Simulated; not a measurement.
# Sr2C (built on the sites of a database entry of Be2C): cost and accuracy of phonon frequencies, part 2 of 2

Which level is worth its cost for the vibrations of Sr2C (built on the sites of a database entry of Be2C)?

DFT PBEsol, scalar-relativistic, plane waves, PAW (the session's first sound run).

So far. Step 10 (Relaxation at the next level, cutoff 250 eV, spin none): The volume is 24.00 Å³/atom, -0.6 % against the base level. Step 11 (Phonons at this level, cutoff 250 eV, spin none): The highest optical mode at the zone centre (no LO-TO term) is 201.0 cm⁻¹, -2.2 cm⁻¹ against the base run, at a volume -0.6 % from the base. Acoustic zeros apart, the lowest mode solved is imaginary, 40.3i cm⁻¹, so the energy falls along it.

The structure was built from a prototype and need not be the compound's stable phase.

**12. Relaxation at the next level, cutoff 420 eV, spin none (run 3)**

revPBE binds more weakly than PBE, so it marks the soft end of the GGA family. The cell is relaxed at this level first, starting from the base cell; the level goes from PBEsol, PAW to revPBE, PAW.

This step: DFT revPBE, scalar-relativistic, plane waves, PAW.

The input, input.yaml:

```yaml
crystal:
  lattice:
    - [0.0, 3.3085154113, 3.3085154113]
    - [3.3085154113, 0.0, 3.3085154113]
    - [3.3085154113, 3.3085154113, 0.0]
  atoms:
    - { symbol: Sr, position: [0.25, 0.25, 0.25] }
    - { symbol: Sr, position: [0.75, 0.75, 0.75] }
    - { symbol: C, position: [0.0, 0.0, 0.0] }
kpoints:
  mp_grid: { grid: [12, 12, 12] }
hamiltonian:
  xc: revpbe
scf:
  occupations: { method: methfessel_paxton, width: 0.2 }
output:
  forces: true
  stress: true
  eigenvalues: true
relax:
  adjacent_minimum: "off"
  f_tol: 0.001
  max_steps: 60
  cell: { stress_tol: 0.01 }
```

On the command line:

```sh
> dft run input.yaml --threads 8 --pin off --max-ram 14336MiB --backend cpu --events-out ev --progress --plain --runs-dir out
```

Wall time 10 s (8 threads of Arm Neoverse N1, shared host); peak memory 0.47 GiB.

Step by step:

| step | energy less that of the first step (eV) | largest force component (eV/Å) | pressure (GPa) | volume (Å³) |
| --- | --- | --- | --- | --- |
| 1 | 0.0000 | 0.0000 | 3.60 | 72.43 |
| 2 | -0.0527 | 0.0000 | -1.45 | 83.26 |
| 3 | -0.0713 | 0.0000 | -0.15 | 79.84 |
| 4 | -0.0716 | 0.0000 | 0.01 | 79.46 |
| 5* | -0.0754 | 0.0000 | 0.07 | 79.46 |
| 6 | -0.0754 | 0.0000 | 0.00 | 79.63 |
| 7* | -0.0755 | 0.0000 | 0.00 | 79.63 |

Relaxation steps marked * repeat the geometry before them on a plane-wave basis chosen anew for their cell, so energy and pressure can jump there.

The run keeps the 48 symmetry operations that it works with, so distortions that break them were not tested.

| conventional cell, symmetrised | before | after | change |
| --- | --- | --- | --- |
| a (Å) | 6.617 | 6.829 | +3.2 % |
| b (Å) | 6.617 | 6.829 | +3.2 % |
| c (Å) | 6.617 | 6.829 | +3.2 % |
| volume (Å³/atom) | 24.14 | 26.54 | +9.9 % |

The relaxed structure:

```
Sr C
1.0
     0.00000    3.41469    3.41469
     3.41469    0.00000    3.41469
     3.41469    3.41469    0.00000
Sr C
2 1
Direct
  0.25000 0.25000 0.25000
  0.75000 0.75000 0.75000
  0.00000 0.00000 0.00000
```

The volume is 26.54 Å³/atom, +9.9 % against the base level.

The cell grew by 9.9 % in volume.

**13. Phonons at this level, cutoff 420 eV, spin none (run 4)**

The input, input.yaml:

```yaml
crystal:
  lattice:
    - [0.0, 3.4146910613, 3.4146910613]
    - [3.4146910613, 0.0, 3.4146910613]
    - [3.4146910613, 3.4146910613, 0.0]
  atoms:
    - { symbol: Sr, position: [0.25, 0.25, 0.25] }
    - { symbol: Sr, position: [0.75, 0.75, 0.75] }
    - { symbol: C, position: [0.0, 0.0, 0.0] }
kpoints:
  mp_grid: { grid: [12, 12, 12] }
hamiltonian:
  xc: revpbe
scf:
  occupations: { method: methfessel_paxton, width: 0.2 }
output:
  eigenvalues: true
phonons:
  method: dfpt
  qmesh: [2, 2, 2]
  temperatures: { t_max: 1000, t_step: 50 }
  qpath:
    path:
      - [[0.0, 0.0, 0.0], [0.5, 0.0, 0.5], [0.625, 0.25, 0.625]]
      - [[0.375, 0.375, 0.75], [0.0, 0.0, 0.0], [0.5, 0.5, 0.5], [0.5, 0.25, 0.75], [0.5, 0.0, 0.5]]
    npoints: 10
```

The job ended after 76 s (8 threads; peak memory 1.6 GiB; 9.7 min of CPU time).

Patterns of degenerate modes are one choice out of their space. The modes at Γ (shares of kinetic energy by element, %):

| mode | frequency (cm⁻¹) | symmetry | Sr % | C % |
| --- | --- | --- | --- | --- |
| 1 | 0.0 | acoustic | 94 | 6 |
| 2 | 0.0 | acoustic | 94 | 6 |
| 3 | 0.0 | acoustic | 94 | 6 |
| 4 | 127.0 | T2g | 100 | 0 |
| 5 | 127.0 | T2g | 100 | 0 |
| 6 | 127.0 | T2g | 100 | 0 |
| 7 | 145.4 | T1u | 6 | 94 |
| 8 | 145.4 | T1u | 6 | 94 |
| 9 | 145.4 | T1u | 6 | 94 |

Displacements in mode 5 (127.0 cm⁻¹), the largest set to 1:
```
Sr1 -0.25 -1.00 -0.20
Sr2  0.25  1.00  0.20
C3   0.00  0.00  0.00
```

Displacements in mode 8 (145.4 cm⁻¹), the largest set to 1:
```
Sr1  0.01 -0.07 -0.02
Sr2  0.01 -0.07 -0.02
C3  -0.08  1.00  0.31
```

The highest optical mode at the zone centre (no LO-TO term) is 145.4 cm⁻¹, -57.8 cm⁻¹ against the base run, at a volume +9.9 % from the base. Acoustic zeros apart, the lowest mode solved is imaginary, 50.4i cm⁻¹, so the energy falls along it.

**14. Relaxation at the next level, cutoff 420 eV, spin spin-orbit**

PBE is the common GGA; it tends to give cells a little large. Spin-orbit coupling is switched on, since it can soften modes where heavy elements set the states near the gap or the Fermi level. The cell is relaxed at this level first, starting from the base cell; the level goes from PBEsol, PAW to PBE+SOC, PAW. More than one thing changes, so a shift can't be laid on one alone.

This step: DFT PBE, spin-orbit coupling, plane waves, PAW.

The input, input.yaml:

```yaml
crystal:
  lattice:
    - [0.0, 3.3085154113, 3.3085154113]
    - [3.3085154113, 0.0, 3.3085154113]
    - [3.3085154113, 3.3085154113, 0.0]
  atoms:
    - { symbol: Sr, position: [0.25, 0.25, 0.25] }
    - { symbol: Sr, position: [0.75, 0.75, 0.75] }
    - { symbol: C, position: [0.0, 0.0, 0.0] }
kpoints:
  mp_grid: { grid: [12, 12, 12] }
hamiltonian:
  xc: pbe
  pseudopotentials: { kind: paw_fr }
scf:
  occupations: { method: methfessel_paxton, width: 0.2 }
output:
  forces: true
  stress: true
  eigenvalues: true
magnetization:
  noncollinear: true
  spin_orbit: true
relax:
  adjacent_minimum: "off"
  f_tol: 0.001
  max_steps: 60
  cell: { stress_tol: 0.01 }
```

Run time: 48 s. Hardware: 8 threads; peak memory 0.82 GiB.

The volume is 25.60 Å³/atom, +6.0 % against the base level.

**15. Phonons at this level, cutoff 420 eV, spin spin-orbit**

input.yaml, the sections that differ from step 14:

```yaml
crystal:
  lattice:
    - [0.0, 3.373656737, 3.373656737]
    - [3.373656737, 0.0, 3.373656737]
    - [3.373656737, 3.373656737, 0.0]
  atoms:
    - { symbol: Sr, position: [0.25, 0.25, 0.25] }
    - { symbol: Sr, position: [0.75, 0.75, 0.75] }
    - { symbol: C, position: [0.0, 0.0, 0.0] }
output:
  eigenvalues: true
phonons:
  method: dfpt
  qmesh: [2, 2, 2]
  temperatures: { t_max: 1000, t_step: 50 }
  qpath:
    path:
      - [[0.0, 0.0, 0.0], [0.5, 0.0, 0.5], [0.625, 0.25, 0.625]]
      - [[0.375, 0.375, 0.75], [0.0, 0.0, 0.0], [0.5, 0.5, 0.5], [0.5, 0.25, 0.75], [0.5, 0.0, 0.5]]
    npoints: 10
# kpoints, hamiltonian, scf, magnetization: as in step 14
# relax: removed
```

Run time: 5.5 min. Hardware: 8 threads; peak memory 4.8 GiB; 43 min of CPU time.

The highest optical mode at the zone centre (no LO-TO term) is 167.0 cm⁻¹, -36.2 cm⁻¹ against the base run, at a volume +6.0 % from the base. Acoustic zeros apart, the lowest mode solved is imaginary, 47.0i cm⁻¹, so the energy falls along it.

**16. The series together**

Times are for 8 threads of Arm Neoverse N1, shared host. Results by setting:

| no. | level | highest optical mode at the zone centre (no LO-TO term) (cm⁻¹) | volume per atom (Å³) | lowest optical zone-centre mode (cm⁻¹) | time | memory (GiB) |
| --- | --- | --- | --- | --- | --- | --- |
| 1 | PBEsol, PAW | 203.2 | 24.14 | 127.7 | 60 s | 1.5 |
| 2 | LDA, PAW | 238.9 | 22.98 | 127.7 | 59 s | 1.4 |
| 3 | PBE, PAW | 166.6 | 25.60 | 127.7 | 65 s | 1.6 |
| 4 | PBEsol, PAW, 250 eV | 201.0 | 24.00 | 127.8 | 32 s | 0.95 |
| 5 | revPBE, PAW | 145.4 | 26.54 | 127.0 | 76 s | 1.6 |
| 6 | PBE+SOC, PAW | 167.0 | 25.60 | 127.7 | 5.5 min | 4.8 |

The runs together. Table of phonon density of states by wavenumber; read off at these points; values in 1/cm⁻¹/cell:

| wavenumber (cm⁻¹) | PBEsol, PAW | LDA, PAW | PBE, PAW | PBEsol, PAW, 250 eV | revPBE, PAW | PBE+SOC, PAW |
| --- | --- | --- | --- | --- | --- | --- |
| -20.0 | 0.00157 | 8.6e-4 | 0.00332 | 0.00164 | 0.00511 | 0.00332 |
| 0.0 | 0.00180 | 0.00104 | 0.00328 | 0.00186 | 0.00410 | 0.00328 |
| 20.0 | 0.00577 | 0.00383 | 0.0101 | 0.00596 | 0.0227 | 0.0101 |
| 40.0 | 0.0360 | 0.0199 | 0.0393 | 0.0375 | 0.0318 | 0.0393 |
| 47.5 | 0.0460 | 0.0361 | 0.0346 | 0.0459 | 0.0310 | 0.0347 |
| 60.0 | 0.0375 | 0.0483 | 0.0330 | 0.0367 | 0.0353 | 0.0330 |
| 80.0 | 0.0366 | 0.0378 | 0.0416 | 0.0366 | 0.0629 | 0.0412 |
| 92.5 | 0.0459 | 0.0424 | 0.0764 | 0.0493 | 0.0585 | 0.0755 |
| 97.5 | 0.0620 | 0.0504 | 0.0398 | 0.0673 | 0.0717 | 0.0398 |
| 100.0 | 0.0368 | 0.0498 | 0.0516 | 0.0413 | 0.0793 | 0.0509 |
| 112.5 | 0.0672 | 0.0243 | 0.111 | 0.0825 | 0.0211 | 0.111 |
| 117.5 | 0.0993 | 0.0533 | 0.0527 | 0.104 | 0.0214 | 0.0557 |
| 120.0 | 0.101 | 0.0614 | 0.0426 | 0.0990 | 0.0312 | 0.0439 |
| 127.5 | 0.109 | 0.0793 | 0.0411 | 0.0925 | 0.0226 | 0.0417 |
| 132.5 | 0.0586 | 0.110 | 0.0251 | 0.0381 | 0.0213 | 0.0253 |
| 140.0 | 0.0292 | 0.0750 | 0.0246 | 0.0285 | 0.0425 | 0.0246 |
| 160.0 | 0.00885 | 0.0227 | 0.0438 | 0.00894 | 0.0367 | 0.0435 |
| 177.5 | 0.0575 | 0.00798 | 0.0534 | 0.0544 | 0.0401 | 0.0540 |
| 180.0 | 0.0545 | 0.0134 | 0.0411 | 0.0447 | 0.0342 | 0.0416 |
| 200.0 | 0.0418 | 0.0201 | 0.0150 | 0.0401 | 0.0138 | 0.0151 |
| 202.5 | 0.0475 | 0.0206 | 0.0143 | 0.0271 | 0.0131 | 0.0143 |
| 220.0 | 0.0151 | 0.0282 | 0.0109 | 0.0136 | 0.00979 | 0.0109 |
| 232.5 | 0.0119 | 0.0540 | 0.0089 | 0.0106 | 0.00425 | 0.00894 |
| 240.0 | 0.0105 | 0.0232 | 0.00519 | 0.00906 | 0.00439 | 0.00531 |
| 260.0 | 0.00379 | 0.0107 | 0.0133 | 0.00647 | 0.0235 | 0.0131 |
| 280.0 | 0.0178 | 0.00362 | 0.0264 | 0.0248 | 0.0146 | 0.0265 |
| 300.0 | 0.0242 | 0.0214 | 0.00702 | 0.0127 | 0.00188 | 0.00713 |
| 320.0 | 0.00503 | 0.0188 | - | 9.1e-4 | - | - |

The runs together, line C. The partial phonon density of states, C by wavenumber; read off at these points; values in 1/cm⁻¹/cell:

| wavenumber (cm⁻¹) | PBEsol, PAW | LDA, PAW | PBE, PAW | PBEsol, PAW, 250 eV | revPBE, PAW | PBE+SOC, PAW |
| --- | --- | --- | --- | --- | --- | --- |
| -40.0 | 0 | - | 0 | 0 | 1.2e-6 | 0 |
| -20.0 | 0 | 0 | 0 | 0 | 2.0e-5 | 0 |
| 0.0 | 1.0e-5 | 9.5e-6 | 1.0e-5 | 1.0e-5 | 1.1e-5 | 1.0e-5 |
| 20.0 | 1.7e-4 | 1.1e-4 | 3.4e-4 | 1.9e-4 | 9.0e-4 | 3.4e-4 |
| 40.0 | 0.00101 | 5.9e-4 | 0.00112 | 0.00121 | 9.7e-4 | 0.00111 |
| 60.0 | 8.9e-4 | 9.1e-4 | 3.4e-4 | 0.00101 | 0.00250 | 3.3e-4 |
| 80.0 | 4.9e-4 | 5.4e-4 | 0.00318 | 6.7e-4 | 0.0118 | 0.00299 |
| 100.0 | 9.6e-4 | 7.8e-4 | 0.0113 | 0.00395 | 0.0161 | 0.0114 |
| 120.0 | 0.00880 | 4.2e-4 | 0.00468 | 0.00945 | 0.00413 | 0.00492 |
| 122.4 | 0.00952 | 5.6e-4 | 0.00303 | 0.00921 | 0.00385 | 0.00311 |
| 140.0 | 5.8e-4 | 0.00280 | 6.9e-4 | 6.2e-4 | 0.0135 | 6.8e-4 |
| 160.0 | 1.3e-4 | 3.2e-4 | 0.0299 | 6.8e-4 | 0.0219 | 0.0300 |
| 174.9 | 0.0236 | 0.00354 | 0.0362 | 0.0386 | 0.0234 | 0.0365 |
| 180.0 | 0.0437 | 0.0112 | 0.0272 | 0.0328 | 0.0222 | 0.0277 |
| 197.4 | 0.0361 | 0.0181 | 0.0125 | 0.0410 | 0.0132 | 0.0127 |
| 200.0 | 0.0373 | 0.0194 | 0.0104 | 0.0401 | 0.0115 | 0.0105 |
| 220.0 | 0.0172 | 0.0290 | 0.0110 | 0.0116 | 0.00991 | 0.0111 |
| 232.5 | 0.0120 | 0.0416 | 0.00794 | 0.00914 | 0.00428 | 0.00795 |
| 240.0 | 0.00977 | 0.0241 | 0.00480 | 0.00907 | 0.00665 | 0.00492 |
| 260.0 | 0.00485 | 0.00942 | 0.0120 | 0.00753 | 0.0213 | 0.0118 |
| 277.5 | 0.0152 | 0.00632 | 0.0263 | 0.0225 | 0.0160 | 0.0263 |
| 280.0 | 0.0165 | 0.00604 | 0.0244 | 0.0242 | 0.0143 | 0.0244 |
| 297.5 | 0.0269 | 0.0184 | 0.00856 | 0.0164 | 0.00315 | 0.00868 |
| 300.0 | 0.0233 | 0.0183 | 0.00766 | 0.0132 | 0.00214 | 0.00778 |
| 307.5 | 0.0159 | 0.0254 | 0.00212 | 0.00756 | 1.1e-4 | 0.00214 |
| 320.0 | 0.00553 | 0.0198 | 0 | 0.00115 | 0 | 0 |
| 340.0 | 0 | 0.00507 | - | - | - | - |

**17. Relaxation at the next level, cutoff 500 eV, spin none**

This rung adds a tenth of exact exchange to r2SCAN. The cell is relaxed at this level first, starting from the base cell; the level goes from PBEsol, PAW to r2SCANh, PAW, with a 6×6×6 k mesh and a cutoff of 500 eV.

This step: DFT r2SCANh, scalar-relativistic, plane waves, PAW.

The input, input.yaml:

```yaml
crystal:
  lattice:
    - [0.0, 3.3085154113, 3.3085154113]
    - [3.3085154113, 0.0, 3.3085154113]
    - [3.3085154113, 3.3085154113, 0.0]
  atoms:
    - { symbol: Sr, position: [0.25, 0.25, 0.25] }
    - { symbol: Sr, position: [0.75, 0.75, 0.75] }
    - { symbol: C, position: [0.0, 0.0, 0.0] }
kpoints:
  mp_grid: { grid: [6, 6, 6] }
hamiltonian:
  xc: r2scanh
scf:
  occupations: { method: methfessel_paxton, width: 0.2 }
output:
  forces: true
  stress: true
  eigenvalues: true
relax:
  adjacent_minimum: "off"
  f_tol: 0.001
  max_steps: 60
  cell: { stress_tol: 0.01 }
```

Run time: 9.2 min. Hardware: 8 threads; peak memory 2.2 GiB.

The run was cut off at its time limit.

The program's message: “cancelled by the caller after 87 completed hybrid outer cycles”

**18. The ladder**

All rungs together, with their cost.

Cost is the CPU time of the rung's last relaxation and its phonon run. Ladder, by row:

| level | volume (Å³/atom) | gap on mesh (eV) | highest optical mode at Γ (cm⁻¹) | lowest solved mode, acoustic zeros apart (cm⁻¹) | highest frequency (cm⁻¹) | zero-point energy (eV/cell) | mean ε∞ | core-minutes |
| --- | --- | --- | --- | --- | --- | --- | --- | --- |
| PBEsol, PAW | 24.14 | 0 | 203.2 | -39.5 | 331.1 | – | – | 7.9 |
| LDA, PAW | 22.98 | 0 | 238.9 | -31 | 357.2 | – | – | 8.4 |
| PBE, PAW | 25.6 | 0 | 166.6 | -47 | 309.9 | – | – | 9.3 |
| PBEsol, PAW, 250 eV | 24 | 0 | 201 | -40.3 | 320.8 | – | – | 4.5 |
| revPBE, PAW | 26.54 | 0 | 145.4 | -50.4 | 303.6 | – | – | 10.9 |
| PBE+SOC, PAW | 25.6 | 0 | 167 | -47 | 309.8 | – | – | 48.9 |

**19. Outcome**

| Quantity | Value |
| --- | --- |
| highest optical mode at the zone centre (no LO-TO term), PBEsol, PAW | 203 cm⁻¹ |
| highest optical mode at the zone centre (no LO-TO term), LDA, PAW | 239 cm⁻¹ |
| highest optical mode at the zone centre (no LO-TO term), PBE, PAW | 167 cm⁻¹ |
| highest optical mode at the zone centre (no LO-TO term), PBEsol, PAW, 250 eV | 201 cm⁻¹ |
| highest optical mode at the zone centre (no LO-TO term), revPBE, PAW | 145 cm⁻¹ |
| highest optical mode at the zone centre (no LO-TO term), PBE+SOC, PAW | 167 cm⁻¹ |

By the CPU time of the phonon run, the cheapest rung within 2 % of the dearest one (PBE+SOC, PAW, 167 cm⁻¹) in this frequency is PBE, PAW (167 cm⁻¹). Cost alone does not say which rung is right; that takes a measurement or a higher method. Across the rungs the highest optical mode at the zone centre (no LO-TO term) spans 145 cm⁻¹ (revPBE, PAW) to 239 cm⁻¹ (LDA, PAW), a spread of 46.0 % of the base value, while the cell spans 22.98 (LDA, PAW) to 26.54 Å³/atom (revPBE, PAW). The structure has imaginary modes at every level. The phonon runs cost from 3.9 min (PBEsol, PAW, 250 eV) to 43 min (PBE+SOC, PAW) of CPU time. The lowest optical mode at Γ spans 127 cm⁻¹ (revPBE, PAW) to 128 cm⁻¹ (PBEsol, PAW, 250 eV). With no gap, or one that is small against the smearing, the frequencies hang on the k mesh and the smearing, most of all near Kohn anomalies. The program warns that a cutoff lies under the one recommended for the potentials. A phonon run warned that its eigensolver left some bands unconverged in a pass. The starting cell was built on a prototype and not taken from a measurement, so the phase need not exist. These are harmonic frequencies at zero temperature: anharmonic shifts, linewidths and thermal expansion are left out.

[Logs are printed without paths, hosts, clocks, repeated set-up lines and the standing remarks that a program may print on its own settings, such as how far it seeks lower states.]

[Hosts, paths, dates, database ids (printed as entryN), source tags and the programs' standing remarks are cut or masked in the printed files.]
